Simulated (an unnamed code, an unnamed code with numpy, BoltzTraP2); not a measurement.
## Na3SF (invented, antiperovskite type): Seebeck coefficient, 300 K against p-type doping, fitted and tested on a withheld row

System: Na3SF (invented, antiperovskite type), 1 F, 1 S and 3 Na in the cell, space group Pm-3m. Cell as run: a = 5.136, b = 5.136, c = 5.136 Å, angles 90.0, 90.0, 90.0°, 5 atoms. From the study “Na3SF (invented, antiperovskite type): band edges, effective masses and transport”.

Method: DFT PBEsol, scalar-relativistic, plane waves, PAW (unnamed code). Settings shared by all rows: cutoff 420 eV. Semilocal functionals usually give gaps that are too small, and light masses that are too light along with them. The structure was built on a prototype and is not known to exist; its stability against other structures was not tested. Without spin–orbit coupling the valence top is threefold; the coupling would split off one band and change the heavy-hole masses.

Boltzmann transport in rigid bands with a constant relaxation time, without phonon drag. Mean of the diagonal.

Results; the value marked ? is withheld:

| p-type doping (cm⁻³) | Seebeck coefficient, 300 K (μV/K) |
| --- | --- |
| 1.000e17 | ? |
| 1.000e18 | 841.6 |
| 3.000e18 | 747.0 |
| 1.000e19 | 643.3 |
| 3.000e19 | 548.8 |
| 1.000e20 | 445.7 |
| 3.000e20 | 352.8 |
| 1.000e21 | 254.8 |

**Question.** Choose a law, fit it, and give the withheld Seebeck coefficient, 300 K (p-type doping = 1.000e17 cm⁻³).

**Law.** For a non-degenerate semiconductor the Seebeck coefficient moves by (k/e) ln 10 = 198 μV/K for each decade of carriers, a straight line in log10 n. Only rows with |S| over 200 μV/K (a picked bound, near the onset of degeneracy) and past any maximum of |S| are used. In symbols, S = c0 + c1 log10 n, with Seebeck coefficient, 300 K in μV/K.

**Fit.** Least squares on 7 rows: the means are 19.4901 for log10 n and 547.714 for the value; the sums about the means are Sxx = 7.00091 and Sxy = -1373.33. So c1 = Sxy/Sxx = -196.164 and c0 = 547.714 − c1 × 19.4901 = 4370.98.

| p-type doping (cm⁻³) | log10 n | computed | fit | computed − fit |
| --- | --- | --- | --- | --- |
| 1.000e18 | 18 | 841.6 | 840.03 | 1.57 |
| 3.000e18 | 18.477 | 747.0 | 746.46 | 0.54 |
| 1.000e19 | 19 | 643.3 | 643.86 | -0.56 |
| 3.000e19 | 19.477 | 548.8 | 550.29 | -1.49 |
| 1.000e20 | 20 | 445.7 | 447.70 | -2.00 |
| 3.000e20 | 20.477 | 352.8 | 354.13 | -1.33 |
| 1.000e21 | 21 | 254.8 | 251.54 | 3.26 |

The slope is -196 μV/K a decade, 99 % of the non-degenerate 198.

**Prediction.** At p-type doping = 1.000e17 cm⁻³, log10 n = 17, so the law predicts 1036.19 μV/K. The computed value is 1040.0 μV/K, 3.81 above the prediction (0.4 % of it). The row lies beyond the fitted rows, so this is an extrapolation. The miss is 2.2 times the rms residual of the fit, 1.76.

Measured cost of this study's runs, whether or not they are used above (unnamed code, PBEsol, Na3SF, 5 atoms, cutoff 420 eV), all on 4 threads of Arm Neoverse V2, shared host:

| run | k-mesh | dense mesh | runs | wall time |
| --- | --- | --- | --- | --- |
| SCF | 4×4×4 | – | 1 | 0.67 s |
| cell relaxation | 6×6×6 | – | 3 | 1.9 to 9.2 s each |
| SCF | 6×6×6 | – | 1 | 0.86 s |
| SCF, dense-mesh levels and bands, from a saved state | 6×6×6 | 10×10×10 | 1 | 2.9 s |
| SCF and states at listed k-points, from a saved state | 6×6×6 | – | 1 | 3.6 s |

[Hosts, paths, dates, database ids (printed as entryN), source tags and the programs' standing remarks are cut or masked in the printed files.]
